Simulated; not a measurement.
# ZnBr2 (model cell, started as rutile): following an unstable mode, part 2 of 2

Aim: this structure of ZnBr2 (model cell, started as rutile) is to be tested for unstable modes, and one is followed downhill.

DFT PBEsol, scalar-relativistic, plane waves, PAW.

So far. Step 2 (The dispersion): Symmetry leaves 2 wavevectors to solve. The lowest mode among them, the acoustic zeros apart, lies at q = (0, 0, -0.5) and is imaginary, 51.0i cm⁻¹, so the energy falls along it. Step 3 (The mode frozen in, largest atomic shift 0 Å): At this level the gap is 1.79 eV on the k-mesh of the self-consistent run, which can miss the band edges.

The structure was built from a prototype and need not be the compound's stable phase.

### 4. The mode frozen in, largest atomic shift 0.22 Å

The atoms are moved along the unstable eigenvector, the largest shift by 0.22 Å, with the cell fixed.

input.yaml reads:

```yaml
crystal:
  lattice:
    - [6.3778174714, 0.0, 0.0]
    - [0.0, 6.3778174714, 0.0]
    - [0.0, 0.0, 7.4190816726]
  atoms:
    - { symbol: Zn, position: [-0.0243913365, -0.0243913365, 0.0] }
    - { symbol: Zn, position: [0.0243913365, 0.0243913365, 0.5] }
    - { symbol: Zn, position: [0.4756086635, 0.5243913365, 0.25] }
    - { symbol: Zn, position: [0.5243913365, 0.4756086635, 0.75] }
    - { symbol: Br, position: [0.3160510805, 0.3160510805, 0.0] }
    - { symbol: Br, position: [0.3046564864, 0.3046564864, 0.5] }
    - { symbol: Br, position: [0.6953435136, 0.6953435136, 0.0] }
    - { symbol: Br, position: [0.6839489195, 0.6839489195, 0.5] }
    - { symbol: Br, position: [0.8160510805, 0.1839489195, 0.25] }
    - { symbol: Br, position: [0.8046564864, 0.1953435136, 0.75] }
    - { symbol: Br, position: [0.1953435136, 0.8046564864, 0.25] }
    - { symbol: Br, position: [0.1839489195, 0.8160510805, 0.75] }
kpoints:
  mp_grid: { grid: [4, 4, 4] }
hamiltonian:
  xc: pbesol
scf:
  occupations: { method: gaussian, width: 0.02 }
output:
  forces: true
  stress: true
  eigenvalues: true
```

The run is started by

```
$ dft run input.yaml --threads 8 --pin off --max-ram 14336MiB --backend cpu --events-out ev --progress --plain --runs-dir out
```

Numbers of over 12 decimals in the logs are rounded to 6 here.

The log of the run:

```text
[...]
Crystal: 12 atoms, lattice volume = 301.783 Å³
Basis set: ecut = 420 eV, 5909 PW (Γ), exchange–correlation on 90×90×100 points (8 copies of the dense FFT grid, shifted against one another)
Bands: 64, of which v1, the nominal top of the filled ones, is band 52 counted from 1 (51 counted from 0)
Symmetry: 8 space group operations
[...]
k-points: 18 of 64
[...]
k-point 0: bands = [... 48 lower, 3.4404, 3.4647, 3.4647, 3.7809, 5.7046, 7.4069, 7.4069, 8.3987, ... 4 higher]
  k-point 1: bands = [... 48 lower, 3.0982, 3.5095, 3.5428, 3.7088, 6.3088, 6.9654, 8.2380, 8.8987, ... 4 higher]
  k-point 2: bands = [... 48 lower, 3.3834, 3.3834, 3.5241, 3.5241, 6.8217, 6.8217, 9.1175, 9.1175, ... 4 higher]
  k-point 17: bands = [... 48 lower, 3.3628, 3.3628, 3.3628, 3.3628, 7.6297, 7.6297, 7.6297, 7.6297, ... 4 higher]
[key lines of the parts left out:]
SCF converged after 8 iterations
Free energy (F): -35024.348053 eV
Fermi energy:    4.742703 eV
P = ⅓ Tr σ = 0.5515 GPa (5.515 kbar)
```

Elapsed: 4.6 s, on 8 threads of Intel Xeon 6975P-C (Granite Rapids), shared host; peak memory 1.1 GiB; 27 s of CPU time.

Numbers from this step:

```yaml
pressure: 0.5515 GPa
gap_on_the_k_mesh: 1.924 eV
energy_from_the_undistorted_cell: -1.949 meV/atom
```

The energy, extrapolated to zero smearing, is -1.95 meV/atom against the undistorted cell.

The run ends at a pressure of 0.55 GPa, with forces up to 0.18 eV/Å.

### 5. Energy along the mode, all amplitudes (two of the runs are shown above)

An imaginary frequency means negative curvature, so the energy should fall and then rise again as anharmonic terms take over.

Numbers from this step:

- depth at the lowest point sampled: 1.949 meV/atom
- largest atomic shift at that point: 0.22 Å

Table of energy from the parent by largest atomic shift:

| largest atomic shift (Å) | energy from the parent (meV/atom) |
| --- | --- |
| 0.000 | 0 |
| 0.040 | -0.184 |
| 0.080 | -0.689 |
| 0.140 | -1.70 |
| 0.220 | -1.95 |
| 0.320 | 5.32 |

Displacement at unit largest shift by atom:

| atom | x (Å) | y (Å) | z (Å) | size |
| --- | --- | --- | --- | --- |
| Zn1 | -0.707 | -0.707 | 0.000 | 1.000 |
| Zn2 | 0.707 | 0.707 | 0.000 | 1.000 |
| Zn3 | -0.707 | 0.707 | 0.000 | 1.000 |
| Zn4 | 0.707 | -0.707 | 0.000 | 1.000 |
| Br5 | 0.165 | 0.165 | 0.000 | 0.233 |
| Br6 | -0.165 | -0.165 | 0.000 | 0.233 |
| Br7 | 0.165 | 0.165 | 0.000 | 0.233 |
| Br8 | -0.165 | -0.165 | 0.000 | 0.233 |
| Br9 | 0.165 | -0.165 | 0.000 | 0.233 |
| Br10 | -0.165 | 0.165 | 0.000 | 0.233 |
| Br11 | 0.165 | -0.165 | 0.000 | 0.233 |
| Br12 | -0.165 | 0.165 | 0.000 | 0.233 |

The lowest of the steps tried is at 0.22 Å, 1.95 meV/atom below the parent; the bottom of the well need not coincide with a step.

### 6. Relaxing from the distorted cell

Starting from the lowest point found, all atoms and the cell are let go, so that strain and other modes of the same symmetry can join in.

Changes to input.yaml since step 4:

```diff
@@ -23,3 +23,3 @@
 scf:
-  occupations: { method: gaussian, width: 0.02 }
+  occupations: { method: fixed }
 output:
@@ -28 +28,6 @@
   eigenvalues: true
+relax:
+  adjacent_minimum: "off"
+  f_tol: 0.002
+  max_steps: 120
+  cell: { stress_tol: 0.03 }
```

The log of the run:

```text
[...]
Crystal: 12 atoms, lattice volume = 301.783 Å³
Basis set: ecut = 420 eV, 5909 PW (Γ), exchange–correlation on 90×90×100 points (8 copies of the dense FFT grid, shifted against one another)
Bands: 64, of which v1, the nominal top of the filled ones, is band 52 counted from 1 (51 counted from 0)
Symmetry: 8 space group operations
[...]
k-points: 18 of 64
[...]
SCF iter   1: F=—  HF=-35024.354649 eV  |F-HF|=—  |Δ(HF+E_count)|=         —  Δρ=3.29e-3  dr2=3.19e-2  ethr=1.77e-3  ⟨swp⟩=5.4  Hψ=4722  notcnv=0  defer=167
[...]
SCF iter   7: F=-35024.348053 eV  HF=-35024.348053 eV  |F-HF|=2.08e-8  |Δ(HF+E_count)|=   5.54e-7  Δρ=3.16e-6  dr2=4.10e-8  ethr=9.62e-11  ⟨swp⟩=17.8  Hψ=8052  notcnv=0
SCF 1 converged in 7 iterations: F = -35024.348053 eV  dr2 = 4.10e-8
[...]
relax step   1: F+E_penalty+E_count = -35024.34805316 eV  Δ(F+E_penalty+E_count) = +0.000e0 eV  max|allowed force component| = 1.293e-1 eV/Å  Δτ_max = 0.0000 Å  P = +0.552 GPa  Ω = 301.783 Å³  (7 SCF iters, dr2 threshold 1.00e-7 eV, accepted)
Crystal: 12 atoms, lattice volume = 312.274 Å³
Basis set: ecut = 420 eV, 6141 PW (Γ), exchange–correlation on 90×90×100 points (8 copies of the dense FFT grid, shifted against one another)
[...]
iter 1 solved again at ethr=4.71e-5 eV; its pass at ethr=3.10e-3 eV (dr2=4.89e-2 eV) is discarded
[...]
SCF iter   6: F=-35024.404020 eV  HF=-35024.404020 eV  |F-HF|=1.17e-7  |Δ(HF+E_count)|=   3.07e-6  Δρ=8.49e-6  dr2=2.54e-7  ethr=1.15e-9  ⟨swp⟩=15.1  Hψ=7591  notcnv=0
SCF 2 converged in 6 iterations: F = -35024.404020 eV  dr2 = 2.54e-7
[...]
relax step   2: F+E_penalty+E_count = -35024.40402045 eV  Δ(F+E_penalty+E_count) = -5.597e-2 eV  max|allowed force component| = 5.162e-2 eV/Å  Δτ_max = 0.0475 Å  P = -0.074 GPa  Ω = 312.274 Å³  energy of the carried Pulay correction = -2.918e-3 eV  (6 SCF iters, dr2 threshold 1.20e-6 eV, accepted)
Crystal: 12 atoms, lattice volume = 325.334 Å³
Basis set: ecut = 420 eV, 6337 PW (Γ), exchange–correlation on 90×90×100 points (8 copies of the dense FFT grid, shifted against one another)
[...]
SCF iter   7: F=-35024.463047 eV  HF=-35024.463047 eV  |F-HF|=7.16e-8  |Δ(HF+E_count)|=   4.64e-7  Δρ=4.08e-6  dr2=7.29e-8  ethr=1.15e-9  ⟨swp⟩=16.2  Hψ=8297  notcnv=0
SCF 3 converged in 7 iterations: F = -35024.463047 eV  dr2 = 7.29e-8
relax step   3: F+E_penalty+E_count = -35024.46304670 eV  Δ(F+E_penalty+E_count) = -5.903e-2 eV  max|allowed force component| = 1.295e-1 eV/Å  Δτ_max = 0.0708 Å  P = -0.494 GPa  Ω = 325.334 Å³  energy of the carried Pulay correction = -6.415e-3 eV  (7 SCF iters, dr2 threshold 1.20e-6 eV, accepted)
[... from here on, the SCF cycles and remarks between the steps are left out ...]
relax step   4: F+E_penalty+E_count = -35024.49629342 eV  Δ(F+E_penalty+E_count) = -3.325e-2 eV  max|allowed force component| = 2.043e-1 eV/Å  Δτ_max = 0.0818 Å  P = -0.484 GPa  Ω = 336.574 Å³  energy of the carried Pulay correction = -9.310e-3 eV  (7 SCF iters, dr2 threshold 1.20e-6 eV, accepted)
relax step   5: F+E_penalty+E_count = -35024.55403585 eV  Δ(F+E_penalty+E_count) = -5.774e-2 eV  max|allowed force component| = 8.658e-2 eV/Å  Δτ_max = 0.1537 Å  P = -0.351 GPa  Ω = 357.198 Å³  energy of the carried Pulay correction = -1.437e-2 eV  (7 SCF iters, dr2 threshold 1.20e-6 eV, accepted)
relax step   6: F+E_penalty+E_count = -35024.58996358 eV  Δ(F+E_penalty+E_count) = -3.593e-2 eV  max|allowed force component| = 1.802e-2 eV/Å  Δτ_max = 0.0501 Å  P = +0.163 GPa  Ω = 345.563 Å³  energy of the carried Pulay correction = -1.155e-2 eV  (7 SCF iters, dr2 threshold 4.96e-7 eV, accepted)
relax step   7: F+E_penalty+E_count = -35024.59051486 eV  Δ(F+E_penalty+E_count) = -5.513e-4 eV  max|allowed force component| = 8.410e-3 eV/Å  Δτ_max = 0.0028 Å  P = -0.035 GPa  Ω = 346.992 Å³  energy of the carried Pulay correction = -1.190e-2 eV  (6 SCF iters, dr2 threshold 7.99e-8 eV, accepted)
relax step   8: F+E_penalty+E_count = -35024.59063608 eV  Δ(F+E_penalty+E_count) = -1.212e-4 eV  max|allowed force component| = 1.196e-3 eV/Å  Δτ_max = 0.0019 Å  P = +0.002 GPa  Ω = 346.763 Å³  energy of the carried Pulay correction = -1.185e-2 eV  (7 SCF iters, dr2 threshold 4.83e-9 eV, accepted)
relax step   9: F+E_penalty+E_count = -35024.60635713 eV  Δ(F+E_penalty+E_count) = -1.572e-2 eV  max|allowed force component| = 2.288e-3 eV/Å  Δτ_max = 0.0000 Å  P = +0.035 GPa  Ω = 346.763 Å³  stress off target by 5.34e-2 GPa  SCF on the basis re-selected at this cell (its energy is not comparable with the rows above)  (9 SCF iters)
relax step  10: F+E_penalty+E_count = -35024.60644712 eV  Δ(F+E_penalty+E_count) = -8.999e-5 eV  max|allowed force component| = 2.348e-3 eV/Å  Δτ_max = 0.0062 Å  P = +0.006 GPa  Ω = 348.161 Å³  energy of the carried Pulay correction = -3.345e-4 eV  (7 SCF iters, dr2 threshold 7.12e-9 eV, accepted)
relax step  11: F+E_penalty+E_count = -35024.60621493 eV  Δ(F+E_penalty+E_count) = +2.322e-4 eV  max|allowed force component| = 4.301e-3 eV/Å  Δτ_max = 0.0058 Å  P = -0.000 GPa  Ω = 349.169 Å³  energy of the carried Pulay correction = -5.793e-4 eV  (8 SCF iters, dr2 threshold 3.45e-10 eV, accepted)
relax step  12: F+E_penalty+E_count = -35024.60631441 eV  Δ(F+E_penalty+E_count) = -9.949e-5 eV  max|allowed force component| = 2.556e-4 eV/Å  Δτ_max = 0.0016 Å  P = -0.000 GPa  Ω = 348.995 Å³  energy of the carried Pulay correction = -5.349e-4 eV  (7 SCF iters, dr2 threshold 1.16e-9 eV, accepted)
[...]
SCF iter   1: F=—  HF=-35024.606145 eV  |F-HF|=—  |Δ(HF+E_count)|=         —  Δρ=7.45e-5  dr2=4.67e-7  ethr=7.44e-7  ⟨swp⟩=3.5  Hψ=7859  notcnv=0  defer=178
eigensolver tolerance schedule: the retry pair's looser diagonalisation over-reported the residual by 1656.12 of it (diagonalisation noise at 0.66 of the residual, at the tolerance the schedule requests for it); recorded, not acted on — ethr = c·dr2/N_el stays at c = 1.0e-1
[...]
SCF iter   2: F=—  HF=-35024.606666 eV  |F-HF|=—  |Δ(HF+E_count)|=   5.21e-4  Δρ=3.86e-5  dr2=2.52e-7  ethr=4.49e-10  ⟨swp⟩=3.2  Hψ=2807  notcnv=0  defer=174
[...]
SCF iter   6: F=-35024.606852 eV  HF=-35024.606852 eV  |F-HF|=1.99e-9  |Δ(HF+E_count)|=   4.09e-9  Δρ=1.32e-7  dr2=2.39e-11  ethr=1.00e-12  ⟨swp⟩=17.4  Hψ=7832  notcnv=0
SCF 13 converged in 6 iterations: F = -35024.606852 eV  dr2 = 2.39e-11
relax step  13: F+E_penalty+E_count = -35024.60685195 eV  Δ(F+E_penalty+E_count) = -5.375e-4 eV  max|allowed force component| = 2.857e-4 eV/Å  Δτ_max = 0.0000 Å  P = -0.001 GPa  Ω = 348.995 Å³  stress off target by 1.59e-3 GPa  SCF on the basis re-selected at this cell (its energy is not comparable with the rows above)  (6 SCF iters)
[...]
SCF converged after 6 iterations
Free energy (F): -35024.606852 eV
[...]
Internal energy: -35024.606852 eV  (E = F + TS)
E sigma→0 (E₀):  -35024.606852 eV
Fermi energy:    2.177849 eV
[...]
--- Forces (eV/Å), atoms counted from 1 ---
  atom   1  Zn     0.00010523     0.00010523    -0.00000000
  atom   2  Zn    -0.00010523    -0.00010523    -0.00000000
  atom   3  Zn     0.00010523    -0.00010523     0.00000000
  atom   4  Zn    -0.00010523     0.00010523     0.00000000
  atom   5  Br    -0.00011553    -0.00011553     0.00000000
  atom   6  Br    -0.00028574    -0.00028574    -0.00000000
  atom   7  Br     0.00028574     0.00028574    -0.00000000
  atom   8  Br     0.00011553     0.00011553     0.00000000
  atom   9  Br    -0.00011553     0.00011553    -0.00000000
  atom  10  Br    -0.00028574     0.00028574     0.00000000
  atom  11  Br     0.00028574    -0.00028574     0.00000000
  atom  12  Br     0.00011553    -0.00011553    -0.00000000
  max |Σ_I F_I| component: 4.77e-18 eV/Å
--- Stress (GPa, compression-positive) ---
       -0.001134       0.000000       0.000000
        0.000000      -0.001134      -0.000000
        0.000000      -0.000000      -0.001587
  P = ⅓ Tr σ = -0.0013 GPa (-0.013 kbar)
--- Band table (eV; the first three rows and the last of 18) ---
  k-point 0: bands = [... 48 lower, 1.8078, 1.8566, 2.1218, 2.1218, 4.7893, 6.1738, 6.1738, 7.1853, ... 8 higher]
  k-point 1: bands = [... 48 lower, 1.6839, 1.8600, 1.8622, 1.9605, 5.3663, 6.0150, 6.6197, 7.5472, ... 8 higher]
  k-point 2: bands = [... 48 lower, 1.7640, 1.7640, 1.9235, 1.9235, 5.9854, 5.9854, 7.3952, 7.3952, ... 8 higher]
  k-point 17: bands = [... 48 lower, 1.7851, 1.7851, 1.7851, 1.7851, 6.4357, 6.4357, 6.4357, 6.4357, ... 8 higher]
--- Relaxed structure (11 steps of the walk, 11 accepted, 2 SCFs on fresh bases) ---
  F+E_penalty+E_count = -35024.60685195 eV   max|allowed force component| = 2.857e-4 eV/Å   (the final SCF, on the basis selected at the relaxed cell)
  cell:  # Å, volume = 348.9949 Å³
    - [6.957710, 0.0, 0.0]
    - [0.0, 6.957710, 0]
    - [0.0, 0, 7.209190]
  atoms:
    - { symbol: Zn, position: [-0.060737, -0.060737, 0] }
    - { symbol: Zn, position: [0.060737, 0.060737, 0.500000] }
    - { symbol: Zn, position: [0.439263, 0.560737, 0.250000] }
    - { symbol: Zn, position: [0.560737, 0.439263, 0.75] }
    - { symbol: Br, position: [0.345427, 0.345427, 0] }
    - { symbol: Br, position: [0.309358, 0.309358, 0.500000] }
    - { symbol: Br, position: [0.690642, 0.690642, 0] }
    - { symbol: Br, position: [0.654573, 0.654573, 0.500000] }
    - { symbol: Br, position: [0.845427, 0.154573, 0.250000] }
    - { symbol: Br, position: [0.809358, 0.190642, 0.75] }
    - { symbol: Br, position: [0.190642, 0.809358, 0.250000] }
    - { symbol: Br, position: [0.154573, 0.845427, 0.75] }
```

Wall time 68 s (8 threads); peak memory 1.3 GiB; 7 min of CPU time.

Step by step:

| step | energy less that of the first step (eV) | largest force component (eV/Å) | pressure (GPa) | volume (Å³) |
| --- | --- | --- | --- | --- |
| 1 | 0.0000 | 0.1293 | 0.55 | 301.78 |
| 2 | -0.0560 | 0.0516 | -0.07 | 312.27 |
| 3 | -0.1150 | 0.1295 | -0.49 | 325.33 |
| 4 | -0.1482 | 0.2043 | -0.48 | 336.57 |
| 5 | -0.2060 | 0.0866 | -0.35 | 357.20 |
| 6 | -0.2419 | 0.0180 | 0.16 | 345.56 |
| 7 | -0.2425 | 0.0084 | -0.03 | 346.99 |
| 8 | -0.2426 | 0.0012 | 0.00 | 346.76 |
| 9* | -0.2583 | 0.0023 | 0.03 | 346.76 |
| 10 | -0.2584 | 0.0023 | 0.01 | 348.16 |
| 11 | -0.2582 | 0.0043 | 0.00 | 349.17 |
| 12 | -0.2583 | 0.0003 | 0.00 | 348.99 |
| 13* | -0.2588 | 0.0003 | 0.00 | 348.99 |

Relaxation steps marked * repeat the geometry before them on a plane-wave basis chosen anew for their cell, so energy and pressure can jump there.

Forces are held to the 8 operations that the run works with; a distortion that breaks them can't arise in this run.

| conventional cell, symmetrised | before | after | change |
| --- | --- | --- | --- |
| a (Å) | 6.378 | 6.958 | +9.1 % |
| b (Å) | 6.378 | 6.958 | +9.1 % |
| c (Å) | 7.419 | 7.209 | -2.8 % |
| volume (Å³/atom) | 25.15 | 29.08 | +15.6 % |

The atoms that moved most (Å, as changes of fractional coordinates times the final cell):

| atom | dx | dy | dz | length |
| --- | --- | --- | --- | --- |
| Zn2 | 0.253 | 0.253 | 0.000 | 0.358 |
| Zn3 | -0.253 | 0.253 | 0.000 | 0.358 |
| Zn4 | 0.253 | -0.253 | 0.000 | 0.358 |
| Zn1 | -0.253 | -0.253 | 0.000 | 0.358 |
| Br5 | 0.204 | 0.204 | 0.000 | 0.289 |
| Br8 | -0.204 | -0.204 | 0.000 | 0.289 |
| Br9 | 0.204 | -0.204 | 0.000 | 0.289 |
| Br12 | -0.204 | 0.204 | 0.000 | 0.289 |

Final coordinates:

```xyz
12
Lattice="6.9577 0.0000 0.0000 0.0000 6.9577 0.0000 0.0000 0.0000 7.2092" Properties=species:S:1:pos:R:3 pbc="T T T"
Zn   -0.4226   -0.4226    0.0000
Zn    0.4226    0.4226    3.6046
Zn    3.0563    3.9014    1.8023
Zn    3.9014    3.0563    5.4069
Br    2.4034    2.4034    0.0000
Br    2.1524    2.1524    3.6046
Br    4.8053    4.8053    0.0000
Br    4.5543    4.5543    3.6046
Br    5.8822    1.0755    1.8023
Br    5.6313    1.3264    5.4069
Br    1.3264    5.6313    1.8023
Br    1.0755    5.8822    5.4069
```

This step gave:

```
pressure          : -0.001285 GPa
gap on the k-mesh : 2.611 eV
volume per atom   : 29.08 Å³
```

The distorted start has space group P4_32_12; the relaxation ends in P4_32_12.

### 7. What came out

| Property | Result |
| --- | --- |
| unstable mode of the parent | q = (0, 0, -0.5), 51i cm⁻¹ |
| depth at the lowest point sampled | 1.95 meV/atom |
| largest atomic shift at that point | 0.22 Å |
| space group reached (within 0.01 Å) | P4_32_12 |
| energy gained over the parent (first relaxation, on the mesh of the frozen mode) | 23.5 meV/atom |
| volume per atom, phase reached | 29.1 Å³ |
| gap on the k-mesh, phase reached | 2.61 eV |

What this shows: Along this mode the structure falls into P4_32_12, 23.5 meV/atom below the parent. At the parent's cell the well is 1.949 meV/atom deep on the steps tried, with its lowest point at a shift of 0.22 Å. Relaxing atoms and cell changes the gain by +21.57 meV/atom against the lowest step (energies at zero smearing). Most of the total comes from this relaxation. The modes of the phase reached were not computed on this path. Of the 6 patterns followed to their end from this parent, this one ends 2.56 meV/atom above the lowest, Pmn2_1. Each path keeps the symmetry of its pattern, so a lower phase may lie along a pattern not tried. With the field response the log warns that the k mesh is coarse for the force constants too, so the frequencies may not be converged. The q mesh is too sparse to interpolate, so only the solved wavevectors are given. The program warns that the interpolation holds no quadrupole term, so branches close to Γ can be off in this crystal. The volume moved by more than a tenth on the k mesh of the start, so the energy gain is rough. The starting cell was built on a prototype and not taken from a measurement, so the phase need not exist.

[Logs are printed without paths, hosts, clocks, repeated set-up lines and the standing remarks that a program may print on its own settings, such as how far it seeks lower states.]

[Hosts, paths, dates, database ids (printed as entryN), source tags and the programs' standing remarks are cut or masked in the printed files.]
